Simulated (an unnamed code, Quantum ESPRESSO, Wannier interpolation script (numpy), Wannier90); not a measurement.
# 1T CrTe2 monolayer: intrinsic Hall effects, part 3 of 3

How large a transverse current does the Berry curvature of 1T CrTe2 monolayer drive, and how does it follow the filling?

Quantum ESPRESSO and Wannier90; PBE, plane waves, spinors with spin–orbit coupling; Wannier interpolation.

So far. Step 4 (Self-consistent run): The run ends ferromagnetic, in the typed pattern.

## Step 11: Sums over the zone

Level of this step: Wannier interpolation of PBE plane-wave DFT on spinors with spin-orbit coupling, PseudoDojo norm-conserving fully relativistic potentials; rigid bands, intrinsic parts; majority spin along the axis (Wannier interpolation script (numpy)).

The Berry curvature peaks sharply where spin–orbit coupling splits states near the Fermi energy, so the sum is repeated on finer meshes, and a temperature smooths the occupation step.

A script takes Wannier90's subspace and gauge as they are, with no iterations of its own, and reads the exact spin matrices. Pairs of states closer than 0.02 eV are damped in the spin and orbital sums (the key broadening serves the optics alone). Meshes are rounded to multiples of the Wannier mesh, and the results are averaged over the point group, which imposes its zeros and equalities. The cell holds 16.2 Å along the normal, vacuum included. Logs give S/cm of that cell; tables and results give the sheet's conductance, and components with a current or field along the normal have no meaning. The axis is that of the majority spin, which the programs print as a positive magnetization.

berry.in

```
seed = w
model = wannier90
reduce_mesh = true
fermi_energy = 1.12428
temperature = 100
threads = 4
electrons = 18
moments = -0.000 -0.000 2.790  0.000 -0.000 -0.140  0.000 -0.000 -0.140
meshes = 52 52 1  108 108 1  164 164 1
outer_window = -11.2 19.29
frozen_window = -11.2 4.12
broadening = 0.05
plane = -0.5 -0.5 -0.0  1 0 0  0 1 0
plane_points = 61
node_window = 0.2
node_mesh = 14
```

Launch:

```bash
$ python berry.py berry.in
```

What it wrote:

```text
Wannier interpolation of Berry-phase quantities

 bands 94, functions 28, k-points 16 (4 4 1), neighbours 8
 states in the outer window: 80 to 93; frozen: 23 to 25
 subspace: Omega_I = 35.5488 A^2 [...]; least singular value of the projections 3.76e-01; [...]; share on the trial orbitals 0.9478
 total spread 48.9406 A^2
   n      centre (A)                     spread (A^2)
   1    0.0000    0.0000    8.1000     2.3043
   2    0.0000    0.0000    8.1000     2.5194
   3    0.0000    0.0000    8.1000     0.7928
   4    0.0000    0.0000    8.1000     1.3298
   5    0.0000    0.0000    8.1000     0.7938
   6    0.0000    0.0000    8.1000     1.0507
[...]
sums are averaged over 12 operations of the point group (6 with time reversal)
 Fermi level of the model for 18 electrons at 100 K: 1.0946 eV (-30 meV from the typed one)
 model ready after 1 s

 anomalous Hall conductivity at the Fermi level (S/cm)
   mesh            T = 0: yz          zx          xy    |  T: yz          zx          xy       seconds   points summed
   52   52    1          0.0         0.0        56.1  |         0.0         0.0        51.9       1.2      2704
  108  108    1          0.0         0.0        54.8  |         0.0         0.0        53.3       0.6      1200
  164  164    1          0.0         0.0        51.0  |         0.0         0.0        52.1       1.4      2576
 mesh 52 52 1: spin Hall z:xy x:yz y:zx      32.9      -0.4      -5.9; orbital     317.5       5.8      67.2; Nernst   0.000   0.000   0.020
 mesh 108 108 1: spin Hall z:xy x:yz y:zx      33.3      -0.4      -6.0; orbital     316.3       5.9      67.8; Nernst   0.000   0.000   0.032
 mesh 164 164 1: spin Hall z:xy x:yz y:zx      32.8      -0.5      -6.1; orbital     316.4       5.7      67.7; Nernst   0.000   0.000   0.034
 largest part removed by the averaging on the shifted mesh 52 52 1 (noise of model and mesh): ahc 0, shc 14, ohc 3

 at the Fermi level, T = 100 K: states below 18.001, density of states 1.461 /eV a cell
 anomalous Nernst conductivity yz zx xy (A/(m K)):     0.000     0.000     0.034
 plasma energies xx yy zz (eV):    2.289    2.289    0.000
 spin moment of the model (muB):    0.000    0.000    2.521
 orbital moment about the atoms (muB):   0.0000   0.0000  -0.0156
 spin Hall conductivity ((hbar/e) S/cm); rows current, columns field
   x        36.5        0.0        0.0
             0.0      -36.5       -0.5
             0.0        6.1        0.0
   y         0.0      -36.5        0.5
           -36.5        0.0        0.0
            -6.1        0.0        0.0
   z         0.0       32.8        0.0
           -32.8        0.0        0.0
             0.0        0.0        0.0
 orbital (atom-centred) Hall conductivity ((hbar/e) S/cm); rows current, columns field
   x        93.0        0.0        0.0
             0.0      -93.0        5.7
             0.0      -67.7        0.0
   y         0.0      -93.0       -5.7
           -93.0        0.0        0.0
            67.7        0.0        0.0
   z         0.0      316.4        0.0
          -316.4        0.0        0.0
             0.0        0.0        0.0
[...]
curvature map on 61 x 61 points: largest |Omega| x y z (A^2)        0.8        0.9       37.0

 touching points of neighbouring bands within 0.2 eV: 0 found (0 s; the search isn't exhaustive)
    k (fractional)              lower band  E-EF (eV)  Chern number

 done after 6 s
```

Elapsed: 6.6 s, on 4 threads of Arm Neoverse V1, shared host; peak memory 0.15 GiB.

Counting electrons on the dense mesh moves the Fermi energy by -30 meV from the typed one; the mesh and smearing of the self-consistent run and the miss of the model all enter. All sums of the script use the moved value.

The model follows the run's bands within 1.5 eV of the Fermi energy to 38 meV r.m.s. and 132 meV at worst, inside the 50 and 400 meV that were set as limits.

On the meshes from coarse to fine the Hall conductance at 100 K reads 0.217, 0.223 and 0.218 e²/h. The last step changes it by about 2 %, so at the Fermi energy the sum has settled for this model.

On the meshes from coarse to fine the spin Hall component z:xy at 100 K reads 0.138, 0.139 and 0.137 (hbar/e) e²/h. The last step changes it by about 2 %, so at the Fermi energy the sum has settled for this model.

T = 100 K, mesh [164, 164, 1]. The anomalous Hall conductivity, xy by shift of the Fermi energy, zero at the neutral filling:

| shift of the Fermi energy (eV) | anomalous Hall conductivity, xy (e²/h) |
| --- | --- |
| -1.50 | 0.115 |
| -1.35 | 1.02 |
| -1.20 | 3.50 |
| -1.05 | 0.975 |
| -0.95 | -2.03 |
| -0.80 | -0.386 |
| -0.65 | -0.003 |
| -0.50 | 0.249 |
| -0.35 | -0.179 |
| -0.20 | 0.42 |
| -0.05 | 0.26 |
| 0.00 | 0.218 |
| 0.05 | 0.189 |
| 0.20 | 0.221 |
| 0.35 | 0.311 |
| 0.50 | 0.357 |
| 0.65 | 0.262 |
| 0.80 | 0.054 |
| 0.95 | -0.19 |
| 1.05 | -0.486 |
| 1.20 | -0.473 |
| 1.35 | -0.55 |
| 1.50 | -1.01 |

T = 100 K, mesh [164, 164, 1]. Anomalous Nernst conductivity, xy against shift of the Fermi energy, zero at the neutral filling:

| shift of the Fermi energy (eV) | anomalous Nernst conductivity, xy (nA/K) |
| --- | --- |
| -1.50 | 0.211 |
| -1.40 | -0.306 |
| -1.35 | -0.867 |
| -1.25 | -0.928 |
| -1.20 | -1.36 |
| -1.10 | 4.62 |
| -1.00 | 6.88 |
| -0.95 | -4.31 |
| -0.85 | -1.55 |
| -0.75 | 0.275 |
| -0.70 | 0.987 |
| -0.60 | 1.66 |
| -0.55 | 1.60 |
| -0.45 | -0.016 |
| -0.35 | -0.309 |
| -0.30 | -0.614 |
| -0.20 | 0.081 |
| -0.10 | 0.115 |
| -0.05 | 0.102 |
| 0.00 | 0.055 |
| 0.05 | 0.049 |
| 0.10 | -0.002 |
| 0.20 | -0.053 |
| 0.30 | -0.062 |
| 0.35 | -0.073 |
| 0.45 | -0.019 |
| 0.55 | -0.102 |
| 0.60 | 0.287 |
| 0.70 | 0.131 |
| 0.75 | 0.133 |
| 0.85 | 0.131 |
| 0.95 | 0.28 |
| 1.00 | 0.561 |
| 1.10 | -0.011 |
| 1.20 | 0.052 |
| 1.25 | 0.053 |
| 1.35 | 0.05 |
| 1.40 | 0.071 |
| 1.50 | -0.277 |

Bands and moments of 0 K. The anomalous Nernst conductivity, xy by T:

| T (K) | anomalous Nernst conductivity, xy (nA/K) |
| --- | --- |
| 50 | -0.002 |
| 100 | 0.055 |
| 150 | 0.099 |
| 200 | 0.134 |
| 300 | 0.193 |
| 400 | 0.241 |
| 500 | 0.274 |

T = 100 K, mesh [164, 164, 1]. The spin Hall conductivity, z:xy by shift of the Fermi energy, zero at the neutral filling:

| shift of the Fermi energy (eV) | spin Hall conductivity, z:xy ((hbar/e) e²/h) |
| --- | --- |
| -1.50 | 0.228 |
| -1.40 | -0.034 |
| -1.35 | -0.555 |
| -1.25 | 0.029 |
| -1.20 | 0.383 |
| -1.10 | 0.946 |
| -1.00 | 0.935 |
| -0.95 | 0.092 |
| -0.85 | -0.692 |
| -0.75 | 0.521 |
| -0.70 | 0.548 |
| -0.60 | -0.654 |
| -0.55 | 0.025 |
| -0.45 | -0.182 |
| -0.35 | 0.554 |
| -0.30 | 0.283 |
| -0.20 | 0.224 |
| -0.10 | 0.19 |
| -0.05 | 0.163 |
| 0.00 | 0.137 |
| 0.05 | 0.115 |
| 0.10 | 0.102 |
| 0.20 | 0.105 |
| 0.30 | 0.125 |
| 0.35 | 0.142 |
| 0.45 | 0.159 |
| 0.55 | 0.179 |
| 0.60 | 0.191 |
| 0.70 | 0.216 |
| 0.75 | 0.21 |
| 0.85 | 0.166 |
| 0.95 | 0.075 |
| 1.00 | -0.002 |
| 1.10 | 0.002 |
| 1.20 | -0.016 |
| 1.25 | -0.041 |
| 1.35 | -0.089 |
| 1.40 | -0.115 |
| 1.50 | -0.233 |

Sign(Ω) log10(1 + |Ω|/Å²), Ω along z of the filled states over k along [1.0, 0.0, 0.0] and k along [0.0, 1.0, 0.0].

Values, 12 rows by 16 columns, each cell a mean:
```
-0.01 -0.01 -0.02 -0.07 -0.05 -0.02  0.00 -0.01 -0.01  0.00 -0.05 -0.14 -0.16 -0.08 -0.02 -0.01
-0.01 -0.03 -0.16  0.06  0.25  0.25  0.08 -0.12 -0.08  0.00 -0.05 -0.09 -0.10 -0.09 -0.07 -0.03
-0.09  0.05 -0.03  0.02  0.35  0.09  0.23  0.19 -0.05  0.05  0.00 -0.15 -0.13 -0.09 -0.12 -0.15
-0.11  0.20  0.25  0.36 -0.31 -0.63 -0.87 -0.54 -0.04  0.23  0.24  0.09 -0.12 -0.09 -0.08 -0.13
-0.03  0.10  0.23  0.06 -0.72 -0.87 -0.31 -0.31 -0.65 -0.70 -0.01  0.23  0.07 -0.02 -0.02 -0.02
-0.01 -0.04 -0.08  0.31 -0.52 -0.75  0.13  0.19  0.15 -0.44 -0.66  0.19  0.00 -0.12 -0.01 -0.01
-0.01 -0.01 -0.12  0.00  0.19 -0.66 -0.44  0.15  0.19  0.13 -0.75 -0.52  0.31 -0.08 -0.04 -0.01
-0.02 -0.02 -0.02  0.07  0.23 -0.01 -0.70 -0.65 -0.31 -0.31 -0.87 -0.72  0.06  0.23  0.10 -0.03
-0.13 -0.08 -0.09 -0.12  0.09  0.24  0.23 -0.04 -0.54 -0.87 -0.63 -0.31  0.36  0.25  0.20 -0.11
-0.15 -0.12 -0.09 -0.13 -0.15  0.00  0.05 -0.05  0.19  0.23  0.09  0.35  0.02 -0.03  0.05 -0.09
-0.03 -0.07 -0.09 -0.10 -0.09 -0.05  0.00 -0.08 -0.12  0.08  0.25  0.25  0.06 -0.16 -0.03 -0.01
-0.01 -0.02 -0.08 -0.16 -0.14 -0.05  0.00 -0.01 -0.01  0.00 -0.02 -0.05 -0.07 -0.02 -0.01 -0.01
```
Columns: k along [1.0, 0.0, 0.0] from -0.5 to 0.5; rows upwards: k along [0.0, 1.0, 0.0] from -0.5 to 0.5.

## Step 12: Spin Hall conductivity by postw90

postw90 gives one component by its own formula, as a check of size and sign.

w.win

```
(the same file with)
berry = true
berry_task = shc
shc_method = qiao
berry_kmesh = 48 48 1
shc_alpha = 1
shc_beta = 2
shc_gamma = 3
kubo_adpt_smr = false
kubo_smr_fixed_en_width = 0.1
fermi_energy_min = 0.1243
fermi_energy_max = 2.1243
fermi_energy_step = 0.1
```

Launch:

```bash
$ OMP_NUM_THREADS=1 mpirun -n 4 postw90.x w > shc.out
```

What it wrote:

```text
[excerpt: banners, tables of k-points and intermediate centres left out]
                                    SYSTEM
                                    ------
                              Lattice Vectors (Ang)
                    a_1     3.712136   0.000000  -0.000000
                    a_2    -1.856068   3.214804  -0.000000
                    a_3    -0.000000  -0.000000  16.200000
                   Unit Cell Volume:     193.32742  (Ang^3)
                        Reciprocal-Space Vectors (Ang^-1)
                    b_1     1.692606   0.977227   0.000000
                    b_2     0.000000   1.954453   0.000000
                    b_3     0.000000   0.000000   0.387851
 *----------------------------------------------------------------------------*
 |   Site       Fractional Coordinate          Cartesian Coordinate (Ang)     |
 +----------------------------------------------------------------------------+
 | cr   1   0.00000   0.00000   0.50000   |    0.00000   0.00000   8.10000    |
 | te   1   0.33333   0.66667   0.60156   |   -0.00000   2.14320   9.74525    |
 | te   2   0.66667   0.33333   0.39844   |    1.85607   1.07160   6.45475    |
 *----------------------------------------------------------------------------*
 *-------------------------------- POSTW90 -----------------------------------*
 |  Number of Wannier Functions               :                28             |
 |  Number of electrons per state             :                 1             |
 |  Scissor shift applied to conduction bands :             0.000             |
 |  Number of valence bands                   :       not defined             |
 |  Fermi energy     :      21 steps from    0.124 to    2.124 eV             |
 |  Output verbosity (1=low, 5=high)          :                 1             |
[... cut ...]
 | Completeness relation is fully satisfied [Eq. (B1), PRB 56, 12847 (1997)]  |
 +----------------------------------------------------------------------------+
 |                  b_k Vectors (Ang^-1) and Weights (Ang^2)                  |
 |                  ----------------------------------------                  |
 |            No.         b_k(x)      b_k(y)      b_k(z)        w_b           |
 |            ---        --------------------------------     --------        |
 +----------------------------------------------------------------------------+
 |                           b_k Directions (Ang^-1)                          |
 |                           -----------------------                          |
 |            No.           x           y           z                         |
 |            ---        --------------------------------                     |
 +----------------------------------------------------------------------------+
 Reading restart information from file w.chk :
 written on   at 20:57:54 ... done
 Reading overlaps from w.mmn in get_AA_R
 Computed and read Wannier centres different. This can happen for guiding_centres=T
 Reading spin matrices from w.spn in get_SS_R : Created
 Reading spin matrices from w.spn in get_SHC_R : Created
 Reading overlaps from w.mmn in get_SHC_R
 Properties calculated in module  b e r r y
   * Spin Hall Conductivity
     Qiao's SHC (Phys.Rev.B 98.214402)
     Fermi energy scan
 Calculation started
 Interpolation grid: 48 48 1
 Using fixed smearing
       fixed smearing width    0.100 eV
 Output data files related to Spin Hall conductivity:
   * w-shc-fermiscan.dat
 All done: postw90 exiting
```

Hardware: 4 MPI ranks.

T = 0 K, mesh [48, 48, 1]. The spin Hall conductivity, z:xy by shift of the Fermi energy, zero at the Fermi energy typed for the model:

| shift of the Fermi energy (eV) | spin Hall conductivity, z:xy ((hbar/e) e²/h) |
| --- | --- |
| -1.000 | 0.636 |
| -0.900 | -0.202 |
| -0.800 | 0.347 |
| -0.700 | 0.311 |
| -0.600 | -0.054 |
| -0.500 | 0.147 |
| -0.400 | 0.328 |
| -0.300 | 0.195 |
| -0.200 | 0.181 |
| -0.100 | 0.163 |
| 0.000 | 0.176 |
| 0.100 | 0.167 |
| 0.200 | 0.194 |
| 0.300 | 0.212 |
| 0.400 | 0.215 |
| 0.500 | 0.256 |
| 0.600 | 0.257 |
| 0.700 | 0.228 |
| 0.800 | 0.192 |
| 0.900 | 0.148 |
| 1.000 | 0.051 |

The scan is centred on the Fermi energy typed for the model. At zero temperature and on this coarse mesh it is a rough check: at zero shift it gives 0.176 against 0.137 from the script's dense sum, whose Fermi energy is moved by -30 meV.

## Step 13: By hand

The log gives 52.1 S/cm for a cell 16.20 Å high. A sheet's conductance is that value times the height: 52.1 S/cm × 16.20×10⁻⁸ cm = 0.844×10⁻⁵ S. One quantum is e²/h = 3.874×10⁻⁵ S, so the sheet carries 0.218 e²/h, whatever the vacuum.

## Step 14: Results

```json
{
 "state": "ferromagnetic",
 "anomalous Hall conductivity at 100 K, σ_xy": "0.218 e²/h",
 "anomalous Nernst conductivity at 100 K, α_xy": "0.055 nA/K",
 "spin Hall conductivity z:xy (spin:current,field) at 100 K": "0.137 (hbar/e) e²/h",
 "Wannier functions": "28, miss along the path 38 meV r.m.s. near the Fermi energy"
}
```

In words: At 100 K the intrinsic Hall conductivity of the sheet is 0.218 e²/h. The spin Hall conductivity z:xy is 0.137 (hbar/e) e²/h. A shift of the Fermi energy by ±0.1 eV moves the largest component between 0.181 and 0.317 e²/h, so doping, disorder or another functional can change it much. The curvature on the map reaches about 37 Å². In the results only the spin Hall component with the spin along the moments is given; where spin–orbit splittings are small, it also hangs on the damping of close pairs (0.02 eV here). Only the intrinsic part is computed; wherever there are carriers, scattering adds side-jump and skew parts of either sign. The typed magnetic state was kept; it was not shown to be the lowest, and a real sample may order otherwise.

[Logs and program files are shortened in this print: banners, set-up blocks, solver, clock and traceback lines can be left out without a mark of their own.]

[Logs are printed without paths, hosts, clocks, repeated set-up lines and the standing remarks that a program may print on its own settings, such as how far it seeks lower states.]

[Hosts, paths, dates, database ids (printed as entryN), source tags and the programs' standing remarks are cut or masked in the printed files.]

[Where a cell is said to come from a database of computed structures, the database is the Materials Project.]

[Lattice constants of own cells that a recipe calls measured were typed without a cited source.]

[This study's Quantum ESPRESSO runs used version 7.5.]
